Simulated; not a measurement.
# Al(111) + 4 layers Pt(111) / 5.0 Å vacuum / Al(111): current against voltage, part 2 of 2

What do a few layers of another metal do to the tunnel current? Case: Al(111) + 4 layers Pt(111) / 5.0 Å vacuum / Al(111).

unnamed code; plane-wave DFT, PBE, PAW files; density and current solved under bias between two reservoirs (Landauer), atoms on ideal sites.

So far. Step 2 (Under bias): The biased cycles converged, and the potential of a lead differs from one period to the next by at most 23 meV, within some hundredths of an eV as wanted.

**4. The same junction, with changed settings: output.current_voltage.temperature = 600.0**

A repeat with a changed input, to see how far the result depends on it.

This step: plane-wave DFT, PBE, PAW files; density and current solved under bias between two reservoirs (Landauer), atoms on ideal sites; changed: output.current_voltage.temperature = 600.0.

input.yaml

```yaml
crystal:
  lattice:
    - [2.862347037, 0.0, 0.0]
    - [-1.4311735185, 2.4788652485, 0.0]
    - [0.0, 0.0, 74.349044852]
  atoms:
    - { symbol: Al, position: [0.0, 0.0, 0.0941505034] }
    - { symbol: Al, position: [0.3333333333, 0.6666666667, 0.1255846203] }
    - { symbol: Al, position: [0.6666666667, 0.3333333333, 0.1570187372] }
    - { symbol: Al, position: [0.0, 0.0, 0.1884528542] }
    - { symbol: Al, position: [0.3333333333, 0.6666666667, 0.2198869711] }
    - { symbol: Al, position: [0.6666666667, 0.3333333333, 0.251321088] }
    - { symbol: Al, position: [0.0, 0.0, 0.282755205] }
    - { symbol: Al, position: [0.3333333333, 0.6666666667, 0.3141893219] }
    - { symbol: Al, position: [0.6666666667, 0.3333333333, 0.3456234388] }
    - { symbol: Al, position: [0.0, 0.0, 0.3770575557] }
    - { symbol: Al, position: [0.3333333333, 0.6666666667, 0.4084916727] }
    - { symbol: Pt, position: [0.6666666667, 0.3333333333, 0.4385014792] }
    - { symbol: Pt, position: [0.0, 0.0, 0.4670869754] }
    - { symbol: Pt, position: [0.3333333333, 0.6666666667, 0.4956724716] }
    - { symbol: Pt, position: [0.6666666667, 0.3333333333, 0.5242579678] }
    - { symbol: Al, position: [0.3333333333, 0.6666666667, 0.5915083273] }
    - { symbol: Al, position: [0.6666666667, 0.3333333333, 0.6229424443] }
    - { symbol: Al, position: [0.0, 0.0, 0.6543765612] }
    - { symbol: Al, position: [0.3333333333, 0.6666666667, 0.6858106781] }
    - { symbol: Al, position: [0.6666666667, 0.3333333333, 0.717244795] }
    - { symbol: Al, position: [0.0, 0.0, 0.748678912] }
    - { symbol: Al, position: [0.3333333333, 0.6666666667, 0.7801130289] }
    - { symbol: Al, position: [0.6666666667, 0.3333333333, 0.8115471458] }
    - { symbol: Al, position: [0.0, 0.0, 0.8429812628] }
    - { symbol: Al, position: [0.3333333333, 0.6666666667, 0.8744153797] }
    - { symbol: Al, position: [0.6666666667, 0.3333333333, 0.9058494966] }
kpoints:
  mp_grid: { grid: [8, 8, 1] }
hamiltonian:
  xc: pbe
scf:
  occupations: { method: fermi_dirac, width: 0.1 }
  max_iter: 80
output:
  current_voltage:
    leads: [[4, 5], [19, 20]]
    bias: [0.5, -0.5, 1.0, -1.0]
    kmesh: [18, 18]
    de: 0.036
    electrode_ends: [14, 15]
    temperature: 600.0
  write_potential: true
  write_density: true
  volumetric_format: npy
```

Started as:

```console
dft run input.yaml --threads 4 --pin off --max-ram 15360MiB --backend cpu --events-out ev --progress --plain --runs-dir out
```

Numbers of over 12 decimals in the logs are rounded to 6 here.

What it wrote:

```text
[...]
Crystal: 26 atoms, lattice volume = 527.534 Å³
Basis set: ecut = 420 eV, 10353 PW (Γ)
Bands: 95, of which v1, the nominal top of the filled ones, is band 69 counted from 1 (68 counted from 0)
Symmetry: 6 space group operations
[...]
k-points: 10 of 64 (time reversal used)
[...]
SCF iter   1: F=—  HF=-61916.634470 eV  |F-HF|=—  |Δ(HF+E_count)|=         —  Δρ=1.57e-2  dr2=3.29e2  ethr=1.77e-3  ⟨swp⟩=12.1  Hψ=5129  notcnv=0  defer=29
[...]
SCF iter  11: F=-61915.916082 eV  HF=-61915.916082 eV  |F-HF|=3.94e-8  |Δ(HF+E_count)|=   1.38e-8  Δρ=1.21e-6  dr2=4.74e-8  ethr=7.25e-11  ⟨swp⟩=24.8  Hψ=4394  notcnv=0
SCF 1 converged in 11 iterations: F = -61915.916082 eV  dr2 = 4.74e-8
[...]
bias +0 V, iteration  1: dr2 2.46e-1 eV, mean Fermi level 7.2950 eV
bias +0 V, iteration  2: dr2 8.35e-3 eV, mean Fermi level 7.2941 eV
bias +0 V, iteration  3: dr2 4.70e-4 eV, mean Fermi level 7.2948 eV
bias +0 V, iteration  4: dr2 8.24e-5 eV, mean Fermi level 7.2947 eV
bias +0 V, iteration  5: dr2 1.99e-5 eV, mean Fermi level 7.2946 eV
bias +0 V, iteration  6: dr2 2.45e-6 eV, mean Fermi level 7.2946 eV
bias +0 V, iteration  7: dr2 3.72e-8 eV, mean Fermi level 7.2946 eV
bias +0.5 V, iteration  1: dr2 2.37e2 eV, mean Fermi level 7.2029 eV
bias +0.5 V, iteration  2: dr2 2.26e1 eV, mean Fermi level 7.2452 eV
bias +0.5 V, iteration  3: dr2 3.68e-2 eV, mean Fermi level 7.2641 eV
bias +0.5 V, iteration  4: dr2 1.39e-3 eV, mean Fermi level 7.2663 eV
bias +0.5 V, iteration  5: dr2 6.53e-5 eV, mean Fermi level 7.2666 eV
bias +0.5 V, iteration  6: dr2 6.46e-6 eV, mean Fermi level 7.2665 eV
bias +0.5 V, iteration  7: dr2 2.73e-6 eV, mean Fermi level 7.2665 eV
bias +0.5 V, iteration  8: dr2 6.28e-7 eV, mean Fermi level 7.2665 eV
bias +0.5 V, iteration  9: dr2 3.29e-8 eV, mean Fermi level 7.2665 eV
bias -0.5 V, iteration  1: dr2 1.50e-2 eV, mean Fermi level 7.3223 eV
bias -0.5 V, iteration  2: dr2 3.83e-3 eV, mean Fermi level 7.3237 eV
bias -0.5 V, iteration  3: dr2 3.28e-4 eV, mean Fermi level 7.3239 eV
bias -0.5 V, iteration  4: dr2 6.38e-5 eV, mean Fermi level 7.3241 eV
bias -0.5 V, iteration  5: dr2 6.78e-6 eV, mean Fermi level 7.3243 eV
bias -0.5 V, iteration  6: dr2 6.40e-7 eV, mean Fermi level 7.3243 eV
bias -0.5 V, iteration  7: dr2 1.04e-7 eV, mean Fermi level 7.3243 eV
bias -0.5 V, iteration  8: dr2 2.59e-8 eV, mean Fermi level 7.3243 eV
bias +1 V, iteration  1: dr2 8.78e-2 eV, mean Fermi level 7.2357 eV
bias +1 V, iteration  2: dr2 6.51e-3 eV, mean Fermi level 7.2360 eV
bias +1 V, iteration  3: dr2 1.77e-3 eV, mean Fermi level 7.2377 eV
bias +1 V, iteration  4: dr2 5.59e-5 eV, mean Fermi level 7.2381 eV
bias +1 V, iteration  5: dr2 2.84e-5 eV, mean Fermi level 7.2383 eV
bias +1 V, iteration  6: dr2 2.03e-6 eV, mean Fermi level 7.2383 eV
bias +1 V, iteration  7: dr2 1.61e-7 eV, mean Fermi level 7.2382 eV
bias +1 V, iteration  8: dr2 5.42e-8 eV, mean Fermi level 7.2382 eV
bias -1 V, iteration  1: dr2 1.03e-1 eV, mean Fermi level 7.3509 eV
bias -1 V, iteration  2: dr2 1.36e-2 eV, mean Fermi level 7.3513 eV
bias -1 V, iteration  3: dr2 7.34e-4 eV, mean Fermi level 7.3524 eV
bias -1 V, iteration  4: dr2 3.70e-5 eV, mean Fermi level 7.3528 eV
bias -1 V, iteration  5: dr2 5.72e-6 eV, mean Fermi level 7.3530 eV
bias -1 V, iteration  6: dr2 1.94e-6 eV, mean Fermi level 7.3530 eV
bias -1 V, iteration  7: dr2 1.14e-7 eV, mean Fermi level 7.3530 eV
bias -1 V, iteration  8: dr2 6.46e-9 eV, mean Fermi level 7.3530 eV
transmission: 173 of 1665 steps passed
transmission: 337 of 1665 steps passed
[...]
transmission: 1665 of 1665 steps passed
[...]
SCF converged after 11 iterations
Free energy (F): -61915.916082 eV
[...]
Internal energy: -61915.397275 eV  (E = F + TS)
E sigma→0 (E₀):  -61915.656679 eV
Entropy (-TS):   -0.518807 eV (-19.954 meV/atom)
Fermi energy:    7.287277 eV
[...]
--- Band table (eV; the first three rows and the last of 10) ---
  k-point 0: bands = [... 65 lower, 6.7836, 6.9824, 7.3387, 7.3387, 7.6407, 8.1793, 8.4117, 9.4367, ... 22 higher]
  k-point 1: bands = [... 65 lower, 6.9815, 7.3373, 7.3857, 7.6487, 8.4443, 8.6563, 9.3776, 9.8624, ... 22 higher]
  k-point 2: bands = [... 65 lower, 7.4854, 7.9007, 8.2405, 8.7078, 9.0786, 9.1829, 9.5002, 9.5513, ... 22 higher]
  k-point 9: bands = [... 65 lower, 6.2532, 6.4254, 6.4623, 6.4717, 6.6696, 6.7350, 6.7592, 6.7772, ... 22 higher]
--- Current–voltage curve ---
[...]
electrodes : end at 38.98 and 43.98 Å
  density    : 137 bands, filled at a thermal energy of 1.000e-1 eV; current at 600 K
[...]
+0.5     2.6257e-6           2.2922e-6            2.6141e-6      8.0787e-10     +0.480           8.10e-3           21.0   9
      -0.5    -1.9120e-6          -2.3760e-6           -1.9141e-6      5.3662e-11     -0.485          -7.92e-3           21.8   8
[...]
-1    -3.4900e-6          -3.6554e-6           -3.4888e-6      2.8815e-11     -0.974          -1.61e-2           22.8   8
  At 0 V the conductance is 4.6963e-6 S, 6.6188e13 S/m².
```

Run time: 5.8 min. Hardware: 4 threads of Arm Neoverse V2, shared host; peak memory 1.9 GiB; 21 min of CPU time.

This step gave:

```yaml
conductance_at_0_v: 6.62e13 S/m²
conductance_at_0_v_per_cell: 0.06061 G₀
current_at_0p5_v: 2.63e-6 A
current_at_minus_0p5_v: -1.91e-6 A
current_at_1_v: 4.99e-6 A
current_at_minus_1_v: -3.49e-6 A
i_v_at_the_lowest_positive_bias_per_cell: 0.06778 G₀
```

Cell area 7.095 Å². Current through one cell, I against bias:

| bias (V) | current through one cell, I (μA) |
| --- | --- |
| -1.000 | -3.49 |
| -0.500 | -1.91 |
| 0.000 | 0 |
| 0.500 | 2.63 |
| 1.000 | 4.99 |

Curves for up to five of the biases; the window between the two Fermi levels is ±V/2. The transmission per spin, zone mean by energy, zero at the mean Fermi level; read off at these points:

| energy (eV) | 0 V | 0.5 V | -0.5 V | 1 V | -1 V |
| --- | --- | --- | --- | --- | --- |
| -1.044 | - | - | - | 0.0366 | 0.0291 |
| -0.936 | - | - | - | 0.0520 | 0.0304 |
| -0.828 | - | - | - | 0.0478 | 0.0457 |
| -0.720 | - | 0.0392 | 0.0373 | 0.0819 | 0.0525 |
| -0.612 | - | 0.0620 | 0.0440 | 0.0509 | 0.0532 |
| -0.540 | 0.0440 | 0.0586 | 0.0621 | 0.0467 | 0.0586 |
| -0.468 | 0.0590 | 0.0413 | 0.0663 | 0.0412 | 0.0432 |
| -0.432 | 0.0456 | 0.0401 | 0.0681 | 0.0611 | 0.0505 |
| -0.324 | 0.0676 | 0.0418 | 0.0632 | 0.0657 | 0.0451 |
| -0.216 | 0.0700 | 0.0573 | 0.0577 | 0.0453 | 0.0414 |
| -0.144 | 0.0706 | 0.0567 | 0.0462 | 0.0464 | 0.0385 |
| -0.108 | 0.0659 | 0.0710 | 0.0503 | 0.0472 | 0.0388 |
| -0.072 | 0.0705 | 0.0739 | 0.0831 | 0.0493 | 0.0399 |
| 0.000 | 0.0523 | 0.0681 | 0.0430 | 0.0764 | 0.0452 |
| 0.072 | 0.0634 | 0.0858 | 0.0415 | 0.0589 | 0.0434 |
| 0.108 | 0.0499 | 0.0807 | 0.0418 | 0.0666 | 0.0437 |
| 0.216 | 0.0490 | 0.0669 | 0.0442 | 0.0746 | 0.0438 |
| 0.324 | 0.0468 | 0.0610 | 0.0476 | 0.0879 | 0.0449 |
| 0.432 | 0.0484 | 0.0562 | 0.0491 | 0.0845 | 0.0500 |
| 0.540 | 0.0522 | 0.0519 | 0.0500 | 0.0747 | 0.0584 |
| 0.612 | - | 0.0522 | 0.0527 | 0.0651 | 0.0739 |
| 0.720 | - | 0.0550 | 0.0604 | 0.0587 | 0.0652 |
| 0.828 | - | - | - | 0.0568 | 0.0641 |
| 0.936 | - | - | - | 0.0596 | 0.0653 |
| 1.044 | - | - | - | 0.0648 | 0.0696 |

The open channels of the leads at 0 V, zone mean by energy, zero at the Fermi level:

| energy (eV) | channels left | channels right |
| --- | --- | --- |
| -0.540 | 1.28 | 1.28 |
| -0.504 | 1.28 | 1.28 |
| -0.468 | 1.24 | 1.24 |
| -0.432 | 1.24 | 1.24 |
| -0.396 | 1.24 | 1.24 |
| -0.360 | 1.26 | 1.26 |
| -0.324 | 1.26 | 1.28 |
| -0.288 | 1.28 | 1.24 |
| -0.252 | 1.28 | 1.28 |
| -0.216 | 1.28 | 1.28 |
| -0.180 | 1.28 | 1.32 |
| -0.144 | 1.35 | 1.35 |
| -0.108 | 1.32 | 1.32 |
| -0.072 | 1.32 | 1.32 |
| -0.036 | 1.32 | 1.30 |
| 0.000 | 1.34 | 1.34 |
| 0.036 | 1.37 | 1.37 |
| 0.072 | 1.37 | 1.37 |
| 0.108 | 1.37 | 1.37 |
| 0.144 | 1.37 | 1.37 |
| 0.180 | 1.30 | 1.30 |
| 0.216 | 1.37 | 1.37 |
| 0.252 | 1.37 | 1.37 |
| 0.288 | 1.41 | 1.43 |
| 0.324 | 1.43 | 1.43 |
| 0.360 | 1.43 | 1.43 |
| 0.396 | 1.43 | 1.43 |
| 0.432 | 1.43 | 1.45 |
| 0.468 | 1.45 | 1.45 |
| 0.504 | 1.48 | 1.48 |
| 0.540 | 1.48 | 1.48 |

Hartree potential energy less that at 0 V, planar mean against z:

| z (Å) | 0.5 V (eV) | -0.5 V (eV) | 1 V (eV) | -1 V (eV) |
| --- | --- | --- | --- | --- |
| 2.5 | 0.0827 | -0.104 | 0.166 | -0.201 |
| 5.0 | 0.199 | -0.209 | 0.397 | -0.415 |
| 7.5 | 0.222 | -0.218 | 0.443 | -0.439 |
| 10.0 | 0.221 | -0.218 | 0.443 | -0.439 |
| 12.5 | 0.220 | -0.219 | 0.440 | -0.439 |
| 15.0 | 0.219 | -0.219 | 0.437 | -0.439 |
| 17.5 | 0.218 | -0.214 | 0.435 | -0.431 |
| 20.0 | 0.217 | -0.210 | 0.433 | -0.422 |
| 22.5 | 0.216 | -0.212 | 0.432 | -0.428 |
| 25.0 | 0.216 | -0.213 | 0.431 | -0.430 |
| 27.5 | 0.217 | -0.214 | 0.432 | -0.430 |
| 30.0 | 0.217 | -0.215 | 0.432 | -0.432 |
| 32.5 | 0.213 | -0.216 | 0.429 | -0.435 |
| 35.0 | 0.215 | -0.217 | 0.432 | -0.437 |
| 37.5 | 0.213 | -0.213 | 0.427 | -0.430 |
| 40.0 | 0.202 | -0.195 | 0.404 | -0.397 |
| 42.5 | -0.209 | 0.215 | -0.414 | 0.433 |
| 45.0 | -0.266 | 0.274 | -0.532 | 0.549 |
| 47.5 | -0.262 | 0.272 | -0.529 | 0.546 |
| 50.0 | -0.265 | 0.272 | -0.534 | 0.546 |
| 52.5 | -0.264 | 0.273 | -0.533 | 0.548 |
| 55.0 | -0.263 | 0.272 | -0.526 | 0.547 |
| 57.5 | -0.273 | 0.275 | -0.546 | 0.552 |
| 60.0 | -0.278 | 0.276 | -0.555 | 0.553 |
| 62.5 | -0.278 | 0.278 | -0.555 | 0.556 |
| 65.0 | -0.276 | 0.279 | -0.551 | 0.558 |
| 67.5 | -0.278 | 0.279 | -0.554 | 0.558 |
| 70.0 | -0.245 | 0.229 | -0.491 | 0.463 |
| 72.5 | -0.131 | 0.108 | -0.260 | 0.224 |

With the changed settings the conductance at 0 V moves by 2.6 % from the earlier run's 6.4e13 S/m².

**5. Results**

```json
{
 "conductance at 0 V": "6.4e13 S/m²",
 "current density at -1 V": "-4.88e13 A/m²",
 "current density at -0.5 V": "-2.67e13 A/m²",
 "current density at 0.5 V": "3.76e13 A/m²",
 "current density at 1 V": "7.05e13 A/m²",
 "voltage drop at 1 V": "0.965 V"
}
```

In words: The junction passes 7.1e13 A/m² at 1 V and has a conductance of 6.4e13 S/m² at 0 V. With 0.059 G0 per surface cell the junction lies between tunnelling and contact. 96.5 % of the bias falls between the cuts in the two leads at 1 V, the rest at the reservoirs. From 0.5 to 1 V in size, I/V changes by a factor of 0.94 on the positive branch (near linear) and 0.91 on the negative one (near linear). At ±1 V the current is 1.4 times larger when the lower lead has the higher Fermi level, and the half mesh gives the same sense (1.3). On every other k-point the current differs by up to 27 % (at -0.5 V), so the mesh isn't converged. Spin-orbit coupling is left out, which matters for Pt. Pt(111) is stretched by 3.2 % in plane to fit Al(111), at its own atomic volume.

[Logs are printed without paths, hosts, clocks, repeated set-up lines and the standing remarks that a program may print on its own settings, such as how far it seeks lower states.]

[Hosts, paths, dates, database ids (printed as entryN), source tags and the programs' standing remarks are cut or masked in the printed files.]
